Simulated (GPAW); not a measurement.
Computed results, one entry a study.

```
Quasiparticle gap of ZrS2 (1T monolayer) in GPAW
1.0
     3.59575    0.00000    0.00000
    -1.79788    3.11401    0.00000
     0.00000    0.00000   14.30000
Zr S
1 2
Direct
  0.00000 0.00000 0.50000
  0.33333 0.66667 0.60070
  0.66667 0.33333 0.39930
# method: DFT, LDA, plane waves, PAW (and 1 further level or step)
# program: GPAW 26.7.0
# settings of one run: cutoff 550 eV, GPAW PAW setups 1.2.1 data release, 9×9×1 k-mesh
# cost: 5 runs, 5.5 min in all on 4 MPI ranks of Arm Neoverse V1, shared host (the runs of this entry)
# notes: Values taken over the cell’s volume include its vacuum. The start is a generated structure, not a measured one. Limits: no spin-orbit coupling. Only 2 of the mesh’s irreducible points were corrected, so a valley elsewhere could overtake. Bands and cutoff are finite, so the gap is not at the basis limit. The miss can reach some tenths of an eV and take either sign; the mesh is an error of its own.
# LDA gap: 0.95 eV, indirect
# G0W0 gap on the mesh: 2.38 eV
# G0W0 gap over the zone (rigid shift): 2.35 eV
# GW settings: 9×9×1 mesh, 120 bands, screening to 48 eV, full frequency, Hilbert transform
# known limits: not at the basis limit; no spin-orbit coupling
```

[Paths, hosts, dates, memory and timing lines, banners, echoed tables and standing remarks are left out of the program output.]

[Logs are printed without paths, hosts, clocks, repeated set-up lines and the standing remarks that a program may print on its own settings, such as how far it seeks lower states.]

[Runs of the session that timed out or met a known fault of the program may be left out.]

[Hosts, paths, dates, database ids (printed as entryN), source tags and the programs' standing remarks are cut or masked in the printed files.]
